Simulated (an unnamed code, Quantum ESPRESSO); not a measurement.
# Pd(110), 7 layers: vacuum level and surface dipole, part 3 of 6

Wanted: work functions and the surface dipole of Pd(110), 7 layers at several levels, with their cost.

Quantum ESPRESSO 7.5; plane-wave DFT, PBE, GBRV ultrasoft pseudopotentials; geometry and cross-check by the unnamed code with PAW datasets.

So far. Step 4 (Potential by pp.x): The vacuum is flat to 0.1 meV/Å, so its level is well defined. Inside the slab the curve depends on the local part of the pseudopotentials; only the vacuum level has a meaning of its own. Step 5 (Macroscopic average): Where the running mean is not flat inside, average.x's window, rounded to the grid, doesn't match the spacings there.

## Step 6: Density by pp.x

plot_num = 0 writes the valence density.

The input, rho.in:

```
&inputpp
  prefix = 'scf'
  outdir = './out'
  filplot = 'rho.dat'
  plot_num = 0
/
```

Started as:

```console
$ OMP_NUM_THREADS=1 mpirun -n 4 pp.x -in rho.in > rho.out
```

Output:

```text
[banner, memory and clock lines left out]
Program POST-PROC v.7.5 starts

          URL

     ./out/scf.save/

     IMPORTANT: XC functional enforced from input :
     Exchange-correlation= PBE
                           (   1   4   3   4   0   0   0)
     Any further DFT definition will be discarded
     Please, verify this is what you really want

     negative rho (up, down):  5.576E-01 0.000E+00

     Calling punch_plot, plot_num =   0
     Writing data to file  rho.dat
     Message from routine chdens:
     namelist plot not found or invalid, exiting
```

Read from the output:

- electrons by integration: 112.0 e

The valence density, planar mean oscillates, so the rows of the table below give means over windows of 1 Å about each position, cut where the curve ends. Its maxima inside the range that stand out by 2 % of the span (Å: e/Å³): 8.2: 1.33, 9.1: 1.34, 9.4: 1.32, 10.6: 1.32, 10.9: 1.32, 11.9: 1.33, 12.4: 1.33, 13.4: 1.32, 13.7: 1.32, 14.8: 1.32, 15.2: 1.34, 16.1: 1.33. Its minima: 8.6: 0.788, 9.3: 1.28, 10.0: 0.577, 10.8: 1.27, 11.5: 0.684, 12.1: 1.28, 12.8: 0.684, 13.5: 1.27, 14.3: 0.577, 14.9: 1.28, 15.6: 0.788.

Mean over planes. Valence density, planar mean against z; means over each step:

| z (Å) | valence density, planar mean (e/Å³) |
| --- | --- |
| 4 | 4.3e-5 |
| 5 | 5.8e-4 |
| 6 | 0.00841 |
| 7 | 0.206 |
| 8 | 1.17 |
| 9 | 1.13 |
| 10 | 0.898 |
| 11 | 1.11 |
| 12 | 1.18 |
| 13 | 1.01 |
| 14 | 0.938 |
| 15 | 1.21 |
| 16 | 1.12 |
| 17 | 0.458 |
| 18 | 0.0172 |
| 19 | 0.00112 |
| 20 | 8.3e-5 |

Valence density in the ca plane at fractional y = 0.000, with atoms of Pd within 0.2 Å of it. It is the smooth field of the valence electrons, not physical close to the nuclei.

Ten steps, logarithmic in the rise over the least value, from '0' (-0.20 × 1e0 e/Å³) to '9' (8.36 × 1e0 e/Å³), each cell a mean:
```
22223599985447999744589985446999743222222222
22223468764345787543467864345787533222222222
22222344443334444433344443334444332222222222
22222233333333333333333333333333322222222222
22222223333333333333333333333333222222222222
22222233333333333333333333333333222222222222
22222333433333444333334433333443332222222222
22223356654334666433456654334566432222222222
22223589975446999644579985445899743222222222
22234697985447909744598796447959853222222222
```
Columns run along c (16.0 Å, from fractional 0.22 to 0.88 of the cell), rows up along a (3.9 Å). Atoms in or near the plane, at fractional coordinates: Pd at (0.33, 0.00), Pd at (0.44, 0.00), Pd at (0.56, 0.00), Pd at (0.67, 0.00).

The density integrates to 112.000 electrons, as the 112 of the input ask.

## Step 7: Projected density of states

Projections on atomic orbitals tell which layers and orbitals hold the states near the zero of energy.

The input, pdos.in:

```
&projwfc
  prefix = 'scf'
  outdir = './out'
  filpdos = 'pdos'
  Emin = -3.517
  Emax = 8.483
  DeltaE = 0.1
  ngauss = 0
  degauss = 0.01
/
```

Started as:

```console
$ OMP_NUM_THREADS=1 mpirun -n 4 projwfc.x -in pdos.in > pdos.out
```

Output:

```text
[banner, memory and clock lines left out]
Program PROJWFC v.7.5 starts

          URL

     ./out/scf.save/

     IMPORTANT: XC functional enforced from input :
     Exchange-correlation= PBE
                           (   1   4   3   4   0   0   0)
     Any further DFT definition will be discarded
     Please, verify this is what you really want

     negative rho (up, down):  5.576E-01 0.000E+00

     Gaussian broadening (read from input): ngauss,degauss=   0    0.010000

     Calling projwave ....
     one sub-group per band group will be used

     linear algebra parallelized on   4 procs

  Problem Sizes
  natomwfc =           84
  nx       =           42
  nbnd     =           67
  nkstot   =           30
  npwx     =         1947
  nkb      =          126

     Atomic states used for projection
     (read from pseudopotential files):

     state #   1: atom   1 (Pd ), wfc  1 (l=1 m= 1)
     state #   2: atom   1 (Pd ), wfc  1 (l=1 m= 2)
     state #   3: atom   1 (Pd ), wfc  1 (l=1 m= 3)
     state #   4: atom   1 (Pd ), wfc  2 (l=2 m= 1)
     state #   5: atom   1 (Pd ), wfc  2 (l=2 m= 2)
     state #   6: atom   1 (Pd ), wfc  2 (l=2 m= 3)
     state #   7: atom   1 (Pd ), wfc  2 (l=2 m= 4)
     state #   8: atom   1 (Pd ), wfc  2 (l=2 m= 5)
     state #   9: atom   1 (Pd ), wfc  3 (l=0 m= 1)
     state #  10: atom   1 (Pd ), wfc  4 (l=1 m= 1)
     state #  11: atom   1 (Pd ), wfc  4 (l=1 m= 2)
     state #  12: atom   1 (Pd ), wfc  4 (l=1 m= 3)
     state #  13: atom   2 (Pd ), wfc  1 (l=1 m= 1)
     state #  14: atom   2 (Pd ), wfc  1 (l=1 m= 2)
     state #  15: atom   2 (Pd ), wfc  1 (l=1 m= 3)
     state #  16: atom   2 (Pd ), wfc  2 (l=2 m= 1)
     state #  17: atom   2 (Pd ), wfc  2 (l=2 m= 2)
     state #  18: atom   2 (Pd ), wfc  2 (l=2 m= 3)
     state #  19: atom   2 (Pd ), wfc  2 (l=2 m= 4)
     state #  20: atom   2 (Pd ), wfc  2 (l=2 m= 5)
     state #  21: atom   2 (Pd ), wfc  3 (l=0 m= 1)
     state #  22: atom   2 (Pd ), wfc  4 (l=1 m= 1)
     state #  23: atom   2 (Pd ), wfc  4 (l=1 m= 2)
     state #  24: atom   2 (Pd ), wfc  4 (l=1 m= 3)
     state #  25: atom   3 (Pd ), wfc  1 (l=1 m= 1)
     state #  26: atom   3 (Pd ), wfc  1 (l=1 m= 2)
     state #  27: atom   3 (Pd ), wfc  1 (l=1 m= 3)
     state #  28: atom   3 (Pd ), wfc  2 (l=2 m= 1)
     state #  29: atom   3 (Pd ), wfc  2 (l=2 m= 2)
     state #  30: atom   3 (Pd ), wfc  2 (l=2 m= 3)
     state #  31: atom   3 (Pd ), wfc  2 (l=2 m= 4)
     state #  32: atom   3 (Pd ), wfc  2 (l=2 m= 5)
     state #  33: atom   3 (Pd ), wfc  3 (l=0 m= 1)
     state #  34: atom   3 (Pd ), wfc  4 (l=1 m= 1)
     state #  35: atom   3 (Pd ), wfc  4 (l=1 m= 2)
     state #  36: atom   3 (Pd ), wfc  4 (l=1 m= 3)
     state #  37: atom   4 (Pd ), wfc  1 (l=1 m= 1)
     state #  38: atom   4 (Pd ), wfc  1 (l=1 m= 2)
     state #  39: atom   4 (Pd ), wfc  1 (l=1 m= 3)
     state #  40: atom   4 (Pd ), wfc  2 (l=2 m= 1)
     state #  41: atom   4 (Pd ), wfc  2 (l=2 m= 2)
     state #  42: atom   4 (Pd ), wfc  2 (l=2 m= 3)
     state #  43: atom   4 (Pd ), wfc  2 (l=2 m= 4)
     state #  44: atom   4 (Pd ), wfc  2 (l=2 m= 5)
     state #  45: atom   4 (Pd ), wfc  3 (l=0 m= 1)
     state #  46: atom   4 (Pd ), wfc  4 (l=1 m= 1)
     state #  47: atom   4 (Pd ), wfc  4 (l=1 m= 2)
     state #  48: atom   4 (Pd ), wfc  4 (l=1 m= 3)
     state #  49: atom   5 (Pd ), wfc  1 (l=1 m= 1)
     state #  50: atom   5 (Pd ), wfc  1 (l=1 m= 2)
     state #  51: atom   5 (Pd ), wfc  1 (l=1 m= 3)
     state #  52: atom   5 (Pd ), wfc  2 (l=2 m= 1)
     state #  53: atom   5 (Pd ), wfc  2 (l=2 m= 2)
     state #  54: atom   5 (Pd ), wfc  2 (l=2 m= 3)
     state #  55: atom   5 (Pd ), wfc  2 (l=2 m= 4)
     state #  56: atom   5 (Pd ), wfc  2 (l=2 m= 5)
     state #  57: atom   5 (Pd ), wfc  3 (l=0 m= 1)
     state #  58: atom   5 (Pd ), wfc  4 (l=1 m= 1)
     state #  59: atom   5 (Pd ), wfc  4 (l=1 m= 2)
     state #  60: atom   5 (Pd ), wfc  4 (l=1 m= 3)
     state #  61: atom   6 (Pd ), wfc  1 (l=1 m= 1)
     state #  62: atom   6 (Pd ), wfc  1 (l=1 m= 2)
     state #  63: atom   6 (Pd ), wfc  1 (l=1 m= 3)
     state #  64: atom   6 (Pd ), wfc  2 (l=2 m= 1)
     state #  65: atom   6 (Pd ), wfc  2 (l=2 m= 2)
     state #  66: atom   6 (Pd ), wfc  2 (l=2 m= 3)
     state #  67: atom   6 (Pd ), wfc  2 (l=2 m= 4)
     state #  68: atom   6 (Pd ), wfc  2 (l=2 m= 5)
     state #  69: atom   6 (Pd ), wfc  3 (l=0 m= 1)
     state #  70: atom   6 (Pd ), wfc  4 (l=1 m= 1)
     state #  71: atom   6 (Pd ), wfc  4 (l=1 m= 2)
     state #  72: atom   6 (Pd ), wfc  4 (l=1 m= 3)
     state #  73: atom   7 (Pd ), wfc  1 (l=1 m= 1)
     state #  74: atom   7 (Pd ), wfc  1 (l=1 m= 2)
     state #  75: atom   7 (Pd ), wfc  1 (l=1 m= 3)
     state #  76: atom   7 (Pd ), wfc  2 (l=2 m= 1)
     state #  77: atom   7 (Pd ), wfc  2 (l=2 m= 2)
     state #  78: atom   7 (Pd ), wfc  2 (l=2 m= 3)
     state #  79: atom   7 (Pd ), wfc  2 (l=2 m= 4)
     state #  80: atom   7 (Pd ), wfc  2 (l=2 m= 5)
     state #  81: atom   7 (Pd ), wfc  3 (l=0 m= 1)
     state #  82: atom   7 (Pd ), wfc  4 (l=1 m= 1)
     state #  83: atom   7 (Pd ), wfc  4 (l=1 m= 2)
     state #  84: atom   7 (Pd ), wfc  4 (l=1 m= 3)

[... projections of each state ...]
Lowdin Charges:

     Atom #   1: total charge =  15.9277, s =  0.3097,
     Atom #   1: total charge =  15.9277, p =  6.5183, pz=  2.1145, px=  2.1774, py=  2.2264,
     Atom #   1: total charge =  15.9277, d =  9.0997, dz2=  1.8264, dxz=  1.8817, dyz=  1.8897, dx2-y2=  1.7752, dxy=  1.7266,
     Atom #   2: total charge =  16.0477, s =  0.2872,
     Atom #   2: total charge =  16.0477, p =  6.7913, pz=  2.2464, px=  2.2730, py=  2.2719,
     Atom #   2: total charge =  16.0477, d =  8.9693, dz2=  1.8647, dxz=  1.7346, dyz=  1.8385, dx2-y2=  1.8132, dxy=  1.7183,
     Atom #   3: total charge =  16.0004, s =  0.2617,
     Atom #   3: total charge =  16.0004, p =  6.7916, pz=  2.2779, px=  2.2546, py=  2.2591,
     Atom #   3: total charge =  16.0004, d =  8.9471, dz2=  1.7566, dxz=  1.7485, dyz=  1.8623, dx2-y2=  1.8327, dxy=  1.7471,
     Atom #   4: total charge =  15.9973, s =  0.2576,
     Atom #   4: total charge =  15.9973, p =  6.7663, pz=  2.2537, px=  2.2572, py=  2.2553,
     Atom #   4: total charge =  15.9973, d =  8.9734, dz2=  1.8393, dxz=  1.7280, dyz=  1.8611, dx2-y2=  1.8117, dxy=  1.7333,
     Atom #   5: total charge =  16.0004, s =  0.2617,
     Atom #   5: total charge =  16.0004, p =  6.7916, pz=  2.2779, px=  2.2546, py=  2.2591,
     Atom #   5: total charge =  16.0004, d =  8.9471, dz2=  1.7566, dxz=  1.7485, dyz=  1.8623, dx2-y2=  1.8327, dxy=  1.7471,
     Atom #   6: total charge =  16.0477, s =  0.2872,
     Atom #   6: total charge =  16.0477, p =  6.7913, pz=  2.2464, px=  2.2730, py=  2.2719,
     Atom #   6: total charge =  16.0477, d =  8.9693, dz2=  1.8647, dxz=  1.7346, dyz=  1.8385, dx2-y2=  1.8132, dxy=  1.7183,
     Atom #   7: total charge =  15.9277, s =  0.3097,
     Atom #   7: total charge =  15.9277, p =  6.5183, pz=  2.1145, px=  2.1774, py=  2.2264,
     Atom #   7: total charge =  15.9277, d =  9.0997, dz2=  1.8264, dxz=  1.8817, dyz=  1.8897, dx2-y2=  1.7752, dxy=  1.7266,
     Spilling Parameter:   0.0005
```

Numbers from this step:

* spilling of the projection: 5.00e-4

Projected DOS an atom over height of the atomic layer and energy from the Fermi level. Columns are the atomic layers from the bottom up.

Ten even steps from '0' (0.00 states/eV) to '9' (3.26 states/eV), each cell a mean:
```
1000001
1000001
1111111
8766678
9657569
7555557
8564658
7554557
7667667
5667665
6756576
4644464
3664663
2576752
1255521
0011100
0000000
0000000
0000000
0000000
0000000
0000000
```
Columns: height of the atomic layer (Å) from 7.98 to 16.3 (not evenly spaced); rows upwards: energy from the Fermi level (eV) from -8.00 to 1.40.

The atomic orbitals miss 0.1 % of the occupied states; for empty states the projections can miss much more.

(Part 3 of 6 ends here.)

[Logs are printed without paths, hosts, clocks, repeated set-up lines and the standing remarks that a program may print on its own settings, such as how far it seeks lower states.]

[Hosts, paths, dates, database ids (printed as entryN), source tags and the programs' standing remarks are cut or masked in the printed files.]

[Maps of the electrostatic potential energy from the unnamed code leave out the sawtooth potential of an applied field or a dipole correction, so their vacuum need not be flat; planar profiles and work functions include it.]
